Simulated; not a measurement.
# Ti2NCl2 MXene bilayer (AA) in a perpendicular field, part 3 of 3

Aim: how the Ti2NCl2 MXene bilayer (AA) screens a field along its normal, and what the field does to its bands. A positive field points along +c.

Plane-wave DFT, PBE-D3(BJ), built-in PAW.

So far. Step 8 (Single point, field 0.3 V/Å): The dipole is 0.224 e·Å.

### Step 9. Response, atoms held

This step: plane-wave DFT, PBE-D3(BJ), built-in PAW; response to a field along the normal, atoms held.

The dipoles give the slope, and the difference of two potentials shows where the field is screened.

Numbers from this step:

| Item | Value |
| --- | --- |
| equivalent conductor thickness p/(ε₀AE) | 15.21 Å |
| distance between the outer atoms | 13.81 Å |

Dipole of the cell against applied field:

| applied field (V/Å) | dipole of the cell (e·Å) |
| --- | --- |
| -0.050 | -0.0373 |
| 0.000 | 0 |
| 0.050 | 0.0373 |
| 0.100 | 0.0745 |
| 0.200 | 0.149 |
| 0.300 | 0.224 |

Local field over the applied field, running mean. From the potentials at -0.05 and 0.05 V/Å; running mean over 2.5 Å. The local field over applied field by z:

| z (Å) | local field over applied field |
| --- | --- |
| 4.5 | 1.000 |
| 5.0 | 0.999 |
| 5.5 | 0.995 |
| 6.0 | 0.983 |
| 6.5 | 0.949 |
| 7.0 | 0.865 |
| 7.5 | 0.721 |
| 8.0 | 0.545 |
| 8.5 | 0.370 |
| 9.0 | 0.236 |
| 9.5 | 0.150 |
| 10.0 | 0.103 |
| 10.5 | 0.0837 |
| 11.0 | 0.0680 |
| 11.5 | 0.0360 |
| 12.0 | 0.00687 |
| 12.5 | -0.00139 |
| 13.0 | -0.00202 |
| 13.5 | -7.5e-5 |
| 14.0 | 3.5e-4 |
| 14.5 | -4.6e-4 |
| 15.0 | -9.5e-4 |
| 15.5 | -0.00170 |
| 16.0 | -0.00208 |
| 16.5 | -0.00138 |
| 17.0 | -7.8e-4 |
| 17.5 | -1.8e-4 |
| 18.0 | 4.2e-4 |
| 18.5 | -7.4e-4 |
| 19.0 | -0.00234 |
| 19.5 | 2.6e-4 |
| 20.0 | 0.0149 |
| 20.5 | 0.0496 |
| 21.0 | 0.0751 |
| 21.5 | 0.0890 |
| 22.0 | 0.116 |
| 22.5 | 0.177 |
| 23.0 | 0.279 |
| 23.5 | 0.432 |
| 24.0 | 0.612 |
| 24.5 | 0.780 |
| 25.0 | 0.904 |
| 25.5 | 0.966 |
| 26.0 | 0.989 |
| 26.5 | 0.997 |
| 27.0 | 0.999 |
| 27.5 | 1.000 |

Electrons, planar mean, per unit field. The induced electron density by z:

| z (Å) | induced electron density (e/Å³ per V/Å) |
| --- | --- |
| 4.5 | 1.4e-6 |
| 5.0 | 5.2e-6 |
| 5.5 | 1.9e-5 |
| 6.0 | 6.7e-5 |
| 6.5 | 2.2e-4 |
| 7.0 | 6.9e-4 |
| 7.5 | 0.00187 |
| 8.0 | 0.00364 |
| 8.5 | 0.00280 |
| 9.0 | 0.00112 |
| 9.5 | -5.2e-4 |
| 10.0 | -0.00109 |
| 10.5 | 0.00137 |
| 11.0 | 6.5e-4 |
| 11.5 | 2.0e-4 |
| 12.0 | 4.7e-7 |
| 12.5 | -8.9e-5 |
| 13.0 | 2.1e-5 |
| 13.5 | 1.0e-6 |
| 14.0 | -4.2e-5 |
| 14.5 | 3.5e-5 |
| 15.0 | 2.8e-5 |
| 15.5 | 1.1e-5 |
| 16.0 | -2.5e-6 |
| 16.5 | -1.7e-5 |
| 17.0 | -3.6e-5 |
| 17.5 | -2.6e-6 |
| 18.0 | 4.2e-5 |
| 18.5 | -3.8e-5 |
| 19.0 | 5.0e-5 |
| 19.5 | 8.1e-5 |
| 20.0 | -1.5e-4 |
| 20.5 | -2.5e-4 |
| 21.0 | -0.00135 |
| 21.5 | -4.2e-4 |
| 22.0 | 0.00137 |
| 22.5 | -1.6e-4 |
| 23.0 | -0.00163 |
| 23.5 | -0.00358 |
| 24.0 | -0.00306 |
| 24.5 | -0.00132 |
| 25.0 | -4.6e-4 |
| 25.5 | -1.4e-4 |
| 26.0 | -4.2e-5 |
| 26.5 | -1.2e-5 |
| 27.0 | -3.2e-6 |
| 27.5 | -8.8e-7 |

By hand: between -0.05 and 0.05 V/Å the dipole changes by 0.07451 e·Å, a slope of 0.7451 e·Å²/V. A perfect conductor of thickness t has p = ε₀AEt, so t = 180.95 × 0.7451 / 8.864 = 15.21 Å (e/ε₀ = 180.95 V·Å, A in Å²).

The induced dipole is that of a conductor 15.21 Å thick.

### Step 10. The same run with other settings

This step: plane-wave DFT, PBE-D3(BJ), built-in PAW.

A run with a changed input: it repeats the earlier run at 0.05 V/Å with efield.dipole_correction from true to false.

The input, input.yaml:

```yaml
crystal:
  lattice:
    - [3.1992349281, 0.0, 0.0]
    - [-1.5996174641, 2.7706187204, 0.0]
    - [0.0, 0.0, 31.8148833425]
  atoms:
    - { symbol: Cl, position: [0.3333333333, 0.6666666667, 0.2828864687] }
    - { symbol: Ti, position: [0.6666666667, 0.3333333333, 0.3356752377] }
    - { symbol: "N", position: [0.0, 0.0, 0.3675951895] }
    - { symbol: Ti, position: [0.3333333333, 0.6666666667, 0.3995720007] }
    - { symbol: Cl, position: [0.6666666667, 0.3333333333, 0.4521348918] }
    - { symbol: Cl, position: [0.3333333333, 0.6666666667, 0.5478651082] }
    - { symbol: Ti, position: [0.6666666667, 0.3333333333, 0.6004279993] }
    - { symbol: "N", position: [0.0, 0.0, 0.6324048105] }
    - { symbol: Ti, position: [0.3333333333, 0.6666666667, 0.6643247623] }
    - { symbol: Cl, position: [0.6666666667, 0.3333333333, 0.7171135313] }
kpoints:
  mp_grid: { grid: [18, 18, 1] }
  band_path:
    path: [[0, 0, 0], [0.5, 0, 0], [0.33333333, 0.33333333, 0], [0, 0, 0]]
    npoints: 16
hamiltonian:
  xc: pbe
  dispersion: d3bj
scf:
  occupations: { method: fermi_dirac, width: 0.02585 }
  convergence: { dr2_threshold: 1.0e-10 }
efield:
  axis: 3
  dipole_correction: false
  ramp_position: 0.97
  ramp_width: 0.06
  amplitude: 0.05
output:
  write_potential: true
  write_density: true
  volumetric_format: npy
```

Launch:

```sh
$ dft run input.yaml --threads 4 --pin off --max-ram 6144MiB --backend cpu --events-out ev --progress --plain --runs-dir out
```

Numbers of over 12 decimals in the logs are rounded to 6 here.

The program printed:

```text
[...]
Crystal: 10 atoms, lattice volume = 282.003 Å³
Basis set: ecut = 420 eV, 5567 PW (Γ)
Bands: 53, of which v1, the nominal top of the filled ones, is band 43 counted from 1 (42 counted from 0)
Symmetry: 6 space group operations
k-points: 37 of 324 (time reversal used)
[...]
SCF iter   1: F=—  HF=-15104.707490 eV  |F-HF|=—  |Δ(HF+E_count)|=         —  Δρ=9.68e-3  dr2=6.12e0  ethr=1.77e-3  p=0.000 e·Å  V_vac-E_F(+/−)=6.24/4.78 eV  ⟨swp⟩=7.1  Hψ=8539  notcnv=0  defer=5
[...]
SCF iter  12: F=-15104.558004 eV  HF=-15104.558004 eV  |F-HF|=5.46e-11  |Δ(HF+E_count)|=  2.69e-10  Δρ=1.37e-7  dr2=8.45e-11  ethr=1.00e-12  p=0.071 e·Å  V_vac-E_F(+/−)=4.92/3.57 eV  ⟨swp⟩=12.1  Hψ=6160  notcnv=0
SCF 1 converged in 12 iterations: F = -15104.558004 eV  dr2 = 8.45e-11
[...]
SCF converged after 12 iterations
Free energy (F): -15104.558004 eV
[...]
Internal energy: -15104.548069 eV  (E = F + TS)
E sigma→0 (E₀):  -15104.553037 eV
Entropy (-TS):   -0.009935 eV (-0.994 meV/atom)
Fermi energy:    3.993187 eV
Dipole field:    D = 0.045807 V/Å  (p = 0.071388 e·Å, saw-weighted)
Work function:   not extracted (applied field tilts the vacuum); planar V_es + V_field profile in the machine report
[...]
--- Band table (eV; the first three rows and the last of 37) ---
  k-point 0: bands = [... 39 lower, 1.0733, 3.2502, 3.2502, 3.2520, 3.2520, 4.3989, 4.4185, 5.2044, ... 6 higher]
  k-point 1: bands = [... 39 lower, 1.0073, 3.2172, 3.2200, 3.3136, 3.3165, 4.3983, 4.4210, 5.1207, ... 6 higher]
  k-point 2: bands = [... 39 lower, 0.8402, 3.0888, 3.0973, 3.4814, 3.4860, 4.3981, 4.4284, 5.0000, ... 6 higher]
  k-point 36: bands = [... 39 lower, -0.5437, 3.9366, 3.9384, 3.9472, 3.9510, 3.9529, 4.0293, 5.7818, ... 6 higher]
```

It took 32 s on 4 threads of Arm Neoverse V2, shared host; peak memory 0.97 GiB.

| quantity | this run | earlier run | difference |
| --- | --- | --- | --- |
| dipole along the normal (e·Å) | 0.07139 | 0.03726 | 0.034 |

With the dipole correction off, the periodic images add a field of their own to the typed one.

It moves by +0.0341 e·Å.

These numbers are not those of the isolated slab.

### Step 11. A changed input

An input spoilt on purpose, to show how the run answers: it repeats the earlier run at 0.05 V/Å with efield.axis from 3 to 0, and scf.max_iter set to 60.

input.yaml: that of step 10 with these lines changed.

```diff
@@ -27,5 +27,6 @@
   convergence: { dr2_threshold: 1.0e-10 }
+  max_iter: 60
 efield:
-  axis: 3
-  dipole_correction: false
+  axis: 0
+  dipole_correction: true
   ramp_position: 0.97
```

The program printed:

```text
Error: invalid value for `efield.axis`: must be in [1, 3]; got 0
```

The job ended after 0.01 s (4 threads; peak memory 0.07 GiB).

The input was rejected at the start.

The program's message: “Error: invalid value for `efield.axis`: must be in [1, 3]; got 0”

The fault put into the input: an axis of 0, outside the range 1 to 3.

### Step 12. Results

```json
{
  "gap without field": "none",
  "work function, upper face": "4.28 eV",
  "equivalent conductor thickness, atoms held": "15.2 Å"
}
```

What this shows: The induced dipole equals that of a perfect conductor 15.21 Å thick, while the outer atoms lie 13.81 Å apart. There is no gap over 0.03 eV, with or without the field. The main runs have no spin polarisation; a magnetic state could lie lower and would change these results. The MXene's terminations sit over the metal atoms of its far layer; the site over carbon or nitrogen, which some compounds prefer, was not run.

[Logs are printed without paths, hosts, clocks, repeated set-up lines and the standing remarks that a program may print on its own settings, such as how far it seeks lower states.]

[Hosts, paths, dates, database ids (printed as entryN), source tags and the programs' standing remarks are cut or masked in the printed files.]

[Maps of the electrostatic potential energy from the program leave out the sawtooth potential of an applied field or a dipole correction, so their vacuum need not be flat; planar profiles and work functions include it.]
